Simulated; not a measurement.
# NH3 on Ti(0001), fcc start, 2x2 cell: photoemission fingerprints, part 4 of 4

Aim: how the adsorbate changes the work function, the valence spectrum and the core levels in NH3 on Ti(0001), fcc start, 2x2 cell.

DFT, PBE, plane-wave PAW, default files, scalar-relativistic.

So far, work function, upper face (eV): step 2 (the clean face) 4.41; step 3 (relaxation) 2.96; step 4 (bands by layer) 2.96.

In doubt: the core-hole state may not be the lowest, which bears on core levels.

**5. Core holes**

XPS shifts tell sites apart. Each chosen atom gets a core hole in a self-consistent pass of its own.

Input file input.yaml:

```yaml
crystal:
  lattice:
    - [5.88, 0.0, 0.0]
    - [2.94, 5.0922293743, 0.0]
    - [0.0, 0.0, 23.705]
  atoms:
    - { symbol: H, position: [0.355427794, 0.0722122994, 0.7067774815] }
    - { symbol: H, position: [0.0732501789, 0.3546592886, 0.7067466217] }
    - { symbol: H, position: [0.0729750661, 0.072462731, 0.7067546202] }
    - { symbol: N_h, position: [0.167228492, 0.1664253142, 0.6897662033] }
    - { symbol: Ti, position: [-0.0070743351, -0.0070413898, 0.6085223937] }
    - { symbol: Ti_h, position: [0.5137914765, -0.0069587085, 0.6085244785] }
    - { symbol: Ti, position: [-0.007111521, 0.5139565941, 0.6085218727] }
    - { symbol: Ti_h, position: [0.4999797498, 0.4999555824, 0.6081818093] }
    - { symbol: Ti, position: [0.8377885448, 0.3310192728, 0.517099214] }
    - { symbol: Ti, position: [0.3309453862, 0.3310580083, 0.5171035105] }
    - { symbol: Ti, position: [0.8332307005, 0.8333223277, 0.5137157593] }
    - { symbol: Ti, position: [0.3309706302, 0.8378491435, 0.5171007063] }
    - { symbol: Ti_h, position: [0.0, 0.0, 0.414469521] }
    - { symbol: Ti, position: [0.5, 0.0, 0.414469521] }
    - { symbol: Ti, position: [0.0, 0.5, 0.414469521] }
    - { symbol: Ti, position: [0.5, 0.5, 0.414469521] }
    - { symbol: Ti, position: [0.833333333, 0.333333333, 0.316388947] }
    - { symbol: Ti, position: [0.333333333, 0.333333333, 0.316388947] }
    - { symbol: Ti, position: [0.833333333, 0.833333333, 0.316388947] }
    - { symbol: Ti, position: [0.333333333, 0.833333333, 0.316388947] }
kpoints:
  mp_grid: { grid: [6, 6, 1] }
scf:
  occupations: { method: fermi_dirac, width: 0.05 }
  n_extra_bands: 16
hamiltonian:
  xc: pbe
  pseudopotentials: { kind: paw }
output:
  forces: true
  write_potential: true
  volumetric_format: []
  core_levels:
    shells: { N_h: "1s", Ti_h: "2p" }
    counted_from: fermi_level
    add_spin: false
efield:
  axis: 3
  dipole_correction: true
```

Started as:

```bash
dft run input.yaml --threads 8 --pin off --max-ram 20480MiB --backend cpu --events-out ev --progress --plain --runs-dir out
```

Numbers of over 12 decimals in the logs are rounded to 6 here.

The program printed:

```text
[...]
Crystal: 20 atoms, lattice volume = 709.782 Å³
Basis set: ecut = 420 eV, 13819 PW (Γ), exchange–correlation on 80×80×320 points (8 copies of the dense FFT grid, shifted against one another)
Bands: 116, of which v1, the nominal top of the filled ones, is band 100 counted from 1 (99 counted from 0)
Symmetry: 1 space group operations
[...]
k-points: 20 of 36 (time reversal used)
[...]
SCF iter   1: F=—  HF=-40420.883678 eV  |F-HF|=—  |Δ(HF+E_count)|=         —  Δρ=1.25e-2  dr2=2.07e1  ethr=1.77e-3  p=0.290 e·Å  D=7.39e-2 V/Å  ΔV_dip=-1.75 eV  dr2_dipole=1.17e1  V_vac-E_F(+/−)=2.46/4.21 eV  ⟨swp⟩=9.4  Hψ=11054  notcnv=0
[...]
SCF iter  10: F=-40420.570631 eV  HF=-40420.570631 eV  |F-HF|=5.51e-8  |Δ(HF+E_count)|=   2.10e-7  Δρ=1.76e-6  dr2=6.91e-8  ethr=5.00e-11  p=0.250 e·Å  D=6.38e-2 V/Å  ΔV_dip=-1.51 eV  dr2_dipole=1.28e-8  V_vac-E_F(+/−)=2.96/4.48 eV  ⟨swp⟩=22.2  Hψ=17984  notcnv=0
[...]
SCF 1 converged in 10 iterations: F = -40420.570631 eV  dr2 = 6.91e-8
[...]
── core hole 1/4: 1s of N_h 3 ──
── 1s of N_h 3: 399.597 eV over the cell without the hole, in 16 iterations ──
── core hole 2/4: 2p of Ti_h 5 ──
── 2p of Ti_h 5: 453.919 eV over the cell without the hole, in 14 iterations ──
── core hole 3/4: 2p of Ti_h 7 ──
── 2p of Ti_h 7: 453.920 eV over the cell without the hole, in 14 iterations ──
── core hole 4/4: 2p of Ti_h 12 ──
── 2p of Ti_h 12: 453.912 eV over the cell without the hole, in 16 iterations ──
SCF converged after 10 iterations
Free energy (F): -40420.570631 eV
[...]
Internal energy: -40420.321530 eV  (E = F + TS)
E sigma→0 (E₀):  -40420.446080 eV
Entropy (-TS):   -0.249100 eV (-12.455 meV/atom)
Fermi energy:    3.362253 eV
Dipole field:    D = 0.063764 V/Å  (p = 0.250114 e·Å, saw-weighted, corrected)
Work function:   Φ+ = 2.9636 eV   Φ− = 4.4751 eV
[...]
--- Forces (eV/Å), atoms counted from 1 ---
  atom   1  H       -0.02786071     0.01596849    -0.01038494
  atom   2  H       -0.00025014    -0.02974186    -0.00814632
  atom   3  H        0.02618061     0.01490459    -0.00834568
  atom   4  N_h      0.00156941    -0.00097992     0.02244163
  atom   5  Ti       0.00154429     0.00085072     0.00040459
  atom   6  Ti_h    -0.00148909     0.00088817     0.00127379
  atom   7  Ti       0.00072019    -0.00165368     0.00033555
  atom   8  Ti_h    -0.00013033    -0.00010603     0.00099797
  atom   9  Ti       0.00181867    -0.00081241     0.00021525
  atom  10  Ti      -0.00079519    -0.00048124     0.00033180
  atom  11  Ti      -0.00012041    -0.00007609     0.00002262
  atom  12  Ti      -0.00002100     0.00139896     0.00036456
  atom  13  Ti_h     0.03515901     0.02025054    -0.60272470
  atom  14  Ti      -0.03558424     0.02054711    -0.60282489
  atom  15  Ti      -0.00032393    -0.04075652    -0.60275129
  atom  16  Ti      -0.00001132    -0.00015408    -0.52928715
  atom  17  Ti      -0.00579497     0.00326188     0.60744163
  atom  18  Ti       0.00559601     0.00328353     0.60749649
  atom  19  Ti      -0.00006777    -0.00002105     0.51581027
  atom  20  Ti      -0.00014276    -0.00658070     0.60742052
  max |Σ_I F_I| component: 9.17e-5 eV/Å
--- Band table (eV; the first three rows and the last of 20) ---
  k-point 0: bands = [... 96 lower, 3.3594, 3.5597, 3.7262, 3.7402, 3.7403, 3.8299, 4.0251, 4.0253, ... 12 higher]
  k-point 1: bands = [... 96 lower, 3.3563, 3.5139, 3.5416, 3.6184, 3.6264, 3.7185, 3.8703, 3.9270, ... 12 higher]
  k-point 2: bands = [... 96 lower, 3.2084, 3.2267, 3.3475, 3.3737, 3.4042, 3.5124, 3.5726, 3.6301, ... 12 higher]
  k-point 19: bands = [... 96 lower, 3.0251, 3.0320, 3.0565, 3.0742, 3.2431, 3.3162, 3.4267, 3.4890, ... 12 higher]
--- Core levels from the Fermi level (as output.core_levels.counted_from types it; a hole's nearest image at 5.9 Å) ---
  the holes have no spin, as output.core_levels.add_spin types it
  atom         alike  shell      binding/eV   shift/eV difference/eV images/eV   SCF
  N_h 3            1     1s         399.597     +0.000       399.597         –    16
  Ti_h 5           1     2p         453.919     +0.000       453.919         –    14
  Ti_h 7           1     2p         453.920     +0.001       453.920         –    14
  Ti_h 12          1     2p         453.912     -0.007       453.912         –    16
  the dataset of N_h with a 1s hole: scattering error 0.002 eV (0.002 eV in the local channel); free atom: scalar-relativistic, large and small components
  the dataset of Ti_h with a 2p hole: scattering error 0.003 eV; free atom: scalar-relativistic, large and small components
  the two lines of Ti_h's 2p: 2p1/2 +3.743 eV and 2p3/2 -1.871 eV off its levels, 1 : 2 in strength
```

Run time: 5.6 min. Hardware: 8 threads of Arm Neoverse V1, shared host; peak memory 3.7 GiB.

Levels are total-energy differences with one electron taken from the core. The electron goes to the Fermi level, so the difference is a binding energy from E_F. The hole's nearest image is 5.9 Å away, and the holes carry no spin, so absolute levels are rough.

```tsv
atom	region	shell	level (eV)	shift (eV)	j lines (eV)	doubts
N4	adsorbate	1s	399.60	-	-	-
Ti6	layer 1	2p	453.92	+0.01	457.66 / 452.05	-
Ti8	layer 1	2p	453.92	+0.01	457.66 / 452.05	-
Ti13	layer 3	2p	453.91	+0.00	457.65 / 452.04	-
```

Levels of p, d and f shells are means over their two j lines, weighted by degeneracy; the splitting comes from the atom's own solve. Shifts count from the last listed atom of each element.

The Ti 2p lines of the listed atoms alone (other atoms of the cell aren't counted), as Gaussians 0.5 eV wide, no depth weighting. Intensity against Ti 2p level; read off at these points:

```tsv
Ti 2p level (eV)	intensity (%)
451.00	5.8e-4
451.20	0.0378
451.40	1.000
451.60	11.2
451.80	51.3
452.00	97.5
452.06	99.7
452.20	76.9
452.40	25.0
452.60	3.34
452.80	0.190
453.00	0.00427
453.20	0
453.40	0
453.60	0
453.80	0
454.00	0
454.20	0
454.40	0
454.60	0
454.80	0
455.00	0
455.20	0
455.40	0
455.60	0
455.80	0
456.00	0
456.20	0
456.40	0
456.60	2.0e-4
456.80	0.0145
457.00	0.403
457.20	4.86
457.40	23.7
457.60	48.0
457.65	50.0
457.80	40.2
458.00	13.9
458.20	2.00
458.40	0.118
458.60	0.00295
```

**6. Summary of results**

```yaml
work_function: 2.96 eV (other face 4.48 eV)
change_from_the_clean_face: -1.44 eV
ti_3d_centre_of_the_filled_part_above_minus_10_ev_from_the_plotted_curve_layer_1: -1.17 eV
ti_3d_centre_of_the_filled_part_above_minus_10_ev_from_the_plotted_curve_layer_3: -1.25 eV
ti_core_shifts_among_the_listed_atoms_from_the_last_listed_one: +0.00 to +0.01 eV
```

In words: The Fermi level of NH3 on Ti(0001), fcc start, 2x2 cell lies 2.96 eV (other face 4.48 eV) below the vacuum, a change of -1.44 eV from the clean face. Only the strongest levels a point were stored, too few to count surface states. After relaxation N4 stands 1.93 Å above the top layer, bonded to 3 Ti atoms at 2.61 Å. The bare lower face differs from the lower face of the clean 1×1 slab by 0.01 eV, a measure of the error from mesh and slab. Core shifts: Ti +0.00 to +0.01 eV. At 21.2 eV the valence spectrum has its highest listed peaks within 10.8 eV at 0.8 eV (Ti 3d), 1.7 eV (Ti 3d), 6.2 eV (N 2p) and 9.7 eV (N 2p). At 1486.7 eV the valence spectrum has its highest listed peaks within 13 eV at 0.8 eV (Ti 3d), 2.0 eV (Ti 4s), 2.9 eV (Ti 4s), 3.5 eV (Ti 4s) and 4.4 eV (Ti 4s), and the deeper N 2s line at 19.6 eV is higher still. The shell named is the one with most of the intensity, cross sections included, not always the one with most states there. In the main run, from 1486.7 eV towards hard X-rays the Ti 4s share grows by 40 points, as its cross section falls more slowly with photon energy than those of the shells it gains on. The run has no spin polarisation and ends without a clear gap; magnetic or distorted states weren't searched for. The slab's own atoms span 6.9 Å, so bulk bands appear as a few quantum-well levels, and states of the two faces can mix. The program warns of density or levels in the vacuum in some of these runs, so vacuum levels and energy differences can be a little off.

[Logs are printed without paths, hosts, clocks, repeated set-up lines and the standing remarks that a program may print on its own settings, such as how far it seeks lower states.]

[Hosts, paths, dates, database ids (printed as entryN), source tags and the programs' standing remarks are cut or masked in the printed files.]

[Maps of the electrostatic potential energy from the program leave out the sawtooth potential of an applied field or a dipole correction, so their vacuum need not be flat; work functions include it.]
